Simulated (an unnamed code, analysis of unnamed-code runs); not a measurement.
# A defect in a sheet: Hf_S in monolayer HfS2, part 2 of 3

We look for the structure, spin, formation energy and gap states of neutral Hf_S in monolayer HfS2. Model: a cell of 27 host atoms with 1 S taken out and 1 Hf put in.

unnamed code; plane-wave PAW DFT, PBEsol; supercells relaxed in a periodic cell with vacuum, the primitive cell and the final single points with the Coulomb interaction cut along the normal.

So far, gap on the k-mesh (eV): step 4 (band edges against the vacuum level) 1.09.

### Step 5. Relaxing the neutral defect

Level of this step: plane-wave PAW DFT, PBEsol, fully periodic cell with vacuum; relaxation of a defect in a monolayer at fixed charge, a uniform background where charged (unnamed code).

Atoms start from random displacements, so no symmetry is imposed. The relaxation runs in a plain periodic cell, 17 Å high against 33 Å with the cut-off, with 14 Å between the perfect sheet and its image; that is cheaper, but a defect with a dipole feels the field of its images there.

q0.relax_smeared/input.yaml

```yaml
crystal:
  lattice:
    - [10.79133016, 0.0, 0.0]
    - [-5.39566508, 9.34556606, 0.0]
    - [0.0, 0.0, 17.0]
  atoms:
    - { symbol: Hf, position: [0.33333333, 0.33333333, 0.5] }
    - { symbol: S, position: [0.22222222, 0.11111111, 0.58503948] }
    - { symbol: S, position: [0.11111111, 0.22222222, 0.41496052] }
    - { symbol: Hf, position: [0.33333333, 0.66666667, 0.5] }
    - { symbol: S, position: [0.22222222, 0.44444444, 0.58503948] }
    - { symbol: S, position: [0.11111111, 0.55555556, 0.41496052] }
    - { symbol: Hf, position: [0.33333333, 1.0, 0.5] }
    - { symbol: S, position: [0.22222222, 0.77777778, 0.58503948] }
    - { symbol: S, position: [0.11111111, 0.88888889, 0.41496052] }
    - { symbol: Hf, position: [0.66666667, 0.33333333, 0.5] }
    - { symbol: S, position: [0.55555556, 0.11111111, 0.58503948] }
    - { symbol: S, position: [0.44444444, 0.22222222, 0.41496052] }
    - { symbol: Hf, position: [0.66666667, 0.66666667, 0.5] }
    - { symbol: Hf, position: [0.55555556, 0.44444444, 0.58503948] }
    - { symbol: S, position: [0.44444444, 0.55555556, 0.41496052] }
    - { symbol: Hf, position: [0.66666667, 1.0, 0.5] }
    - { symbol: S, position: [0.55555556, 0.77777778, 0.58503948] }
    - { symbol: S, position: [0.44444444, 0.88888889, 0.41496052] }
    - { symbol: Hf, position: [1.0, 0.33333333, 0.5] }
    - { symbol: S, position: [0.88888889, 0.11111111, 0.58503948] }
    - { symbol: S, position: [0.77777778, 0.22222222, 0.41496052] }
    - { symbol: Hf, position: [1.0, 0.66666667, 0.5] }
    - { symbol: S, position: [0.88888889, 0.44444444, 0.58503948] }
    - { symbol: S, position: [0.77777778, 0.55555556, 0.41496052] }
    - { symbol: Hf, position: [1.0, 1.0, 0.5] }
    - { symbol: S, position: [0.88888889, 0.77777778, 0.58503948] }
    - { symbol: S, position: [0.77777778, 0.88888889, 0.41496052] }
basis:
  ecutwfc: 420
  xc_grid: 2
hamiltonian:
  xc: pbesol
kpoints:
  mp_grid: { grid: [2, 2, 1] }
scf:
  occupations: { method: fermi_dirac, width: 0.01 }
  max_iter: 80
output:
  forces: true
relax:
  f_tol: 0.02
  max_steps: 80
  random_displacement: { amplitude: 0.03, seed: 5712 }
```

Started as:

```bash
$ dft run input.yaml --threads 4 --pin off --max-ram 15073MiB --backend cpu --events-out ev --progress --plain --runs-dir out
```

Numbers of over 12 decimals in the logs are rounded to 6 here.

Output:

```text
[...]
Crystal: 27 atoms, lattice volume = 1714.469 Å³
Basis set: ecut = 420 eV, 33477 PW (Γ), exchange–correlation on 150×150×240 points (8 copies of the dense FFT grid, shifted against one another)
Bands: 218, of which v1, the nominal top of the filled ones, is band 181 counted from 1 (180 counted from 0)
Symmetry: 1 space group operations
k-points: 4
[...]
SCF iter   1: F=—  HF=-171056.614485 eV  |F-HF|=—  |Δ(HF+E_count)|=         —  Δρ=5.31e-3  dr2=7.71e-1  ethr=1.77e-3  ⟨swp⟩=7.8  Hψ=3322  notcnv=0  defer=91
[...]
SCF iter  14: F=-171056.494078 eV  HF=-171056.494079 eV  |F-HF|=1.78e-6  |Δ(HF+E_count)|=   5.01e-7  Δρ=1.04e-5  dr2=4.85e-6  ethr=2.76e-9  ⟨swp⟩=4.0  Hψ=2856  notcnv=0
SCF 1 converged in 14 iterations: F = -171056.494078 eV  dr2 = 4.85e-6
[...]
relax step   1: F+E_penalty+E_count = -171056.49407756 eV  Δ(F+E_penalty+E_count) = +0.000e0 eV  max|allowed force component| = 6.466e0 eV/Å  Δτ_max = 0.0000 Å  (14 SCF iters, dr2 threshold 1.00e-5 eV, accepted)
[...]
relax step   2: F+E_penalty+E_count = -171058.19684147 eV  Δ(F+E_penalty+E_count) = -1.703e0 eV  max|allowed force component| = 4.144e0 eV/Å  Δτ_max = 0.1949 Å  (10 SCF iters, dr2 threshold 1.00e-4 eV, accepted)
relax step   3: F+E_penalty+E_count = -171059.05004278 eV  Δ(F+E_penalty+E_count) = -8.532e-1 eV  max|allowed force component| = 1.864e0 eV/Å  Δτ_max = 0.1901 Å  (12 SCF iters, dr2 threshold 1.00e-4 eV, accepted)
relax step   4: F+E_penalty+E_count = -171059.39572333 eV  Δ(F+E_penalty+E_count) = -3.457e-1 eV  max|allowed force component| = 1.047e0 eV/Å  Δτ_max = 0.1919 Å  (10 SCF iters, dr2 threshold 1.00e-4 eV, accepted)
relax step   5: F+E_penalty+E_count = -171059.52780759 eV  Δ(F+E_penalty+E_count) = -1.321e-1 eV  max|allowed force component| = 5.400e-1 eV/Å  Δτ_max = 0.1434 Å  (11 SCF iters, dr2 threshold 1.00e-4 eV, accepted)
relax step   6: F+E_penalty+E_count = -171059.71338605 eV  Δ(F+E_penalty+E_count) = -1.856e-1 eV  max|allowed force component| = 7.075e-1 eV/Å  Δτ_max = 0.2000 Å  (10 SCF iters, dr2 threshold 7.75e-5 eV, accepted)
relax step   7: F+E_penalty+E_count = -171059.96389904 eV  Δ(F+E_penalty+E_count) = -2.505e-1 eV  max|allowed force component| = 1.087e0 eV/Å  Δτ_max = 0.1949 Å  (7 SCF iters, dr2 threshold 1.00e-4 eV, accepted)
relax step   8: F+E_penalty+E_count = -171060.22506486 eV  Δ(F+E_penalty+E_count) = -2.612e-1 eV  max|allowed force component| = 8.751e-1 eV/Å  Δτ_max = 0.1946 Å  (7 SCF iters, dr2 threshold 1.00e-4 eV, accepted)
relax step   9: F+E_penalty+E_count = -171060.41974312 eV  Δ(F+E_penalty+E_count) = -1.947e-1 eV  max|allowed force component| = 7.173e-1 eV/Å  Δτ_max = 0.1948 Å  (6 SCF iters, dr2 threshold 1.00e-4 eV, accepted)
relax step  10: F+E_penalty+E_count = -171060.65289920 eV  Δ(F+E_penalty+E_count) = -2.332e-1 eV  max|allowed force component| = 3.241e-1 eV/Å  Δτ_max = 0.2000 Å  (6 SCF iters, dr2 threshold 1.00e-4 eV, accepted)
relax step  11: F+E_penalty+E_count = -171060.78368924 eV  Δ(F+E_penalty+E_count) = -1.308e-1 eV  max|allowed force component| = 3.329e-1 eV/Å  Δτ_max = 0.2000 Å  (8 SCF iters, dr2 threshold 2.14e-5 eV, accepted)
relax step  12: F+E_penalty+E_count = -171060.85626118 eV  Δ(F+E_penalty+E_count) = -7.257e-2 eV  max|allowed force component| = 4.910e-1 eV/Å  Δτ_max = 0.1940 Å  (7 SCF iters, dr2 threshold 2.26e-5 eV, accepted)
relax step  13: F+E_penalty+E_count = -171060.97030549 eV  Δ(F+E_penalty+E_count) = -1.140e-1 eV  max|allowed force component| = 3.883e-1 eV/Å  Δτ_max = 0.2000 Å  (7 SCF iters, dr2 threshold 1.00e-4 eV, accepted)
relax step  14: F+E_penalty+E_count = -171061.03670043 eV  Δ(F+E_penalty+E_count) = -6.639e-2 eV  max|allowed force component| = 2.363e-1 eV/Å  Δτ_max = 0.1954 Å  (8 SCF iters, dr2 threshold 9.43e-5 eV, accepted)
relax step  15: F+E_penalty+E_count = -171061.06041352 eV  Δ(F+E_penalty+E_count) = -2.371e-2 eV  max|allowed force component| = 6.593e-2 eV/Å  Δτ_max = 0.0713 Å  (9 SCF iters, dr2 threshold 2.07e-5 eV, accepted)
relax step  16: F+E_penalty+E_count = -171061.06218953 eV  Δ(F+E_penalty+E_count) = -1.776e-3 eV  max|allowed force component| = 3.243e-2 eV/Å  Δτ_max = 0.0148 Å  (10 SCF iters, accepted)
[...]
relax step  17: F+E_penalty+E_count = -171061.06248075 eV  Δ(F+E_penalty+E_count) = -2.912e-4 eV  max|allowed force component| = 7.199e-3 eV/Å  Δτ_max = 0.0074 Å  (8 SCF iters, accepted)
SCF converged after 8 iterations
Free energy (F): -171061.062481 eV
[...]
Internal energy: -171061.055534 eV  (E = F + TS)
E sigma→0 (E₀):  -171061.059008 eV
Entropy (-TS):   -0.006946 eV (-0.257 meV/atom)
Fermi energy:    0.678409 eV
[...]
--- Forces (eV/Å), atoms counted from 1 ---
  atom   1  Hf    -0.00719956    -0.00046592     0.00290705
  atom   2  S     -0.00154788     0.00117768     0.00096363
  atom   3  S      0.00130425    -0.00312417     0.00142960
  atom   4  Hf     0.00352526     0.00021318     0.00161746
  atom   5  S      0.00171891    -0.00353442    -0.00353886
  atom   6  S      0.00040503    -0.00091257     0.00055240
  atom   7  Hf     0.00002420    -0.00241282    -0.00048770
  atom   8  S      0.00123826     0.00136931    -0.00000624
  atom   9  S      0.00072646     0.00100791     0.00031549
  atom  10  Hf    -0.00302899     0.00397951    -0.00023765
  atom  11  S      0.00108717    -0.00023501     0.00044177
  atom  12  S      0.00412662    -0.00305282    -0.00337661
  atom  13  Hf     0.00026338    -0.00692636     0.00341048
  atom  14  Hf    -0.00599181    -0.00255307     0.00611500
  atom  15  S      0.00045311     0.00184301    -0.00239987
  atom  16  Hf     0.00083510    -0.00122648     0.00136926
  atom  17  S     -0.00038588     0.00157917     0.00032633
  atom  18  S     -0.00332892     0.00262866    -0.00015651
  atom  19  Hf     0.00057588     0.00265796     0.00216485
  atom  20  S     -0.00062788    -0.00087696     0.00041881
  atom  21  S     -0.00133565     0.00006755    -0.00350761
  atom  22  Hf     0.00693318     0.00568087    -0.00418006
  atom  23  S     -0.00235899    -0.00199510    -0.00048964
  atom  24  S      0.00121327     0.00072010    -0.00088555
  atom  25  Hf     0.00033653     0.00162368     0.00123338
  atom  26  S     -0.00102000     0.00169080    -0.00125197
  atom  27  S      0.00203285     0.00105150    -0.00264673
  max |Σ_I F_I| component: 1.00e-4 eV/Å
--- Relaxed structure (17 steps of the walk, 17 accepted, 0 SCFs on fresh bases) ---
  F+E_penalty+E_count = -171061.06248075 eV   max|allowed force component| = 7.199e-3 eV/Å
  atoms:
    - { symbol: Hf, position: [0.310064, 0.321437, 0.495469] }
    - { symbol: S, position: [0.221609, 0.113162, 0.587167] }
    - { symbol: S, position: [0.097826, 0.215377, 0.415910] }
    - { symbol: Hf, position: [0.328692, 0.664431, 0.502221] }
    - { symbol: S, position: [0.221648, 0.441260, 0.587249] }
    - { symbol: S, position: [0.108093, 0.549326, 0.416067] }
    - { symbol: Hf, position: [0.328771, 0.997127, 0.502150] }
    - { symbol: S, position: [0.212316, 0.772598, 0.585564] }
    - { symbol: S, position: [0.108080, 0.891531, 0.416044] }
    - { symbol: Hf, position: [0.666979, 0.334075, 0.481851] }
    - { symbol: S, position: [0.556395, 0.124727, 0.581831] }
    - { symbol: S, position: [0.432898, 0.219534, 0.413611] }
    - { symbol: Hf, position: [0.666901, 0.665642, 0.481759] }
    - { symbol: Hf, position: [0.706216, 0.519493, 0.620195] }
    - { symbol: S, position: [0.432809, 0.546232, 0.413575] }
    - { symbol: Hf, position: [0.662416, 0.997613, 0.503932] }
    - { symbol: S, position: [0.556450, 0.764438, 0.581812] }
    - { symbol: S, position: [0.440729, 0.886703, 0.417708] }
    - { symbol: Hf, position: [0.990156, 0.330209, 0.503986] }
    - { symbol: S, position: [0.881615, 0.107170, 0.590177] }
    - { symbol: S, position: [0.781007, 0.214401, 0.412569] }
    - { symbol: Hf, position: [0.995597, 0.664183, 0.493499] }
    - { symbol: S, position: [0.874498, 0.441875, 0.586117] }
    - { symbol: S, position: [0.782607, 0.557662, 0.398846] }
    - { symbol: Hf, position: [0.990142, 0.992701, 0.503933] }
    - { symbol: S, position: [0.874391, 0.765343, 0.586047] }
    - { symbol: S, position: [0.780938, 0.899380, 0.412530] }
```

Run time: 8.1 min. Hardware: 4 threads of Arm Neoverse V1, shared host; peak memory 6 GiB; 31 min of CPU time.

In the next tables energies count from the displaced start, and moves from the positions in the input.

Relaxation path:

| step | energy less that of the first step (eV) | largest force component (eV/Å) |
| --- | --- | --- |
| 1 | 0.0000 | 6.4664 |
| 2 | -1.7028 | 4.1444 |
| 3 | -2.5560 | 1.8637 |
| 4 | -2.9016 | 1.0471 |
| 5 | -3.0337 | 0.5400 |
| 6 | -3.2193 | 0.7075 |
| 7 | -3.4698 | 1.0867 |
| 8 | -3.7310 | 0.8751 |
| 9 | -3.9257 | 0.7173 |
| 10 | -4.1588 | 0.3241 |
| 11 | -4.2896 | 0.3329 |
| 12 | -4.3622 | 0.4910 |
| 13 | -4.4762 | 0.3883 |
| 14 | -4.5426 | 0.2363 |
| 15 | -4.5663 | 0.0659 |
| 16 | -4.5681 | 0.0324 |
| 17 | -4.5684 | 0.0072 |

The atoms that moved most (Å, from the sites as typed, ahead of the random displacement, the mean shift of all atoms taken out):

```
atom      dx      dy      dz  length
Hf14   1.216   0.702   0.603   1.528
Hf13   0.004  -0.009  -0.305   0.305
Hf10  -0.005   0.008  -0.303   0.304
 S24   0.036   0.021  -0.269   0.272
 Hf1  -0.191  -0.110  -0.072   0.232
 S17   0.077  -0.124  -0.050   0.154
 S11  -0.069   0.128  -0.049   0.154
 S26  -0.094  -0.115   0.022   0.150
```

The relaxed structure:

```xyz
27
Lattice="10.7913 0.0000 0.0000 -5.3957 9.3456 0.0000 0.0000 0.0000 17.0000" Properties=species:S:1:pos:R:3
Hf    1.6116    3.0040    8.4230
S     1.7809    1.0576    9.9818
S    -0.1064    2.0128    7.0705
Hf   -0.0380    6.2095    8.5377
S     0.0110    4.1238    9.9832
S    -1.7975    5.1338    7.0731
Hf   -1.8323    9.3187    8.5365
S    -1.8775    7.2204    9.9546
S    -3.6441    8.3319    7.0727
Hf    5.3950    3.1221    8.1915
S     5.3313    1.1656    9.8911
S     3.4870    2.0517    7.0314
Hf    3.6052    6.2208    8.1899
Hf    4.8180    4.8550   10.5433
S     1.7233    5.1049    7.0308
Hf    1.7656    9.3233    8.5668
S     1.8802    7.1441    9.8908
S    -0.0283    8.2867    7.1010
Hf    8.9034    3.0860    8.5678
S     8.9355    1.0016   10.0330
S     7.2713    2.0037    7.0137
Hf    7.1601    6.2072    8.3895
S     7.0528    4.1296    9.9640
S     5.4364    5.2117    6.7804
Hf    5.3287    9.2774    8.5669
S     5.3063    7.1526    9.9628
S     3.5746    8.4052    7.0130
```

The atoms nearest to the centre after the run:

```
atom  distance (Å)
Hf14         1.530
Hf13         2.712
Hf10         2.715
 Hf1         2.754
 S17         3.449
 S26         3.452
 S11         3.455
 S23         3.456
```

All neutral relaxations:

```csv
moment (μB),filling,outcome,structures computed,largest displacement from the input (Å),added thickness (Å),time
0,fixed,not converged,-,-,-,2.2 min
0,smeared,converged,17,1.53,0.87,8.1 min
```

With the common shift of the atoms taken out, the largest displacement is 1.53 Å, and the sheet with its defect is 0.87 Å thicker than the perfect one.

(Continued in part 3 of 3.)

[Logs are printed without paths, hosts, clocks, repeated set-up lines and the standing remarks that a program may print on its own settings, such as how far it seeks lower states.]

[Hosts, paths, dates, database ids (printed as entryN), source tags and the programs' standing remarks are cut or masked in the printed files.]

[Maps of the electrostatic potential energy from the unnamed code leave out the sawtooth potential of an applied field or a dipole correction, so their vacuum need not be flat.]
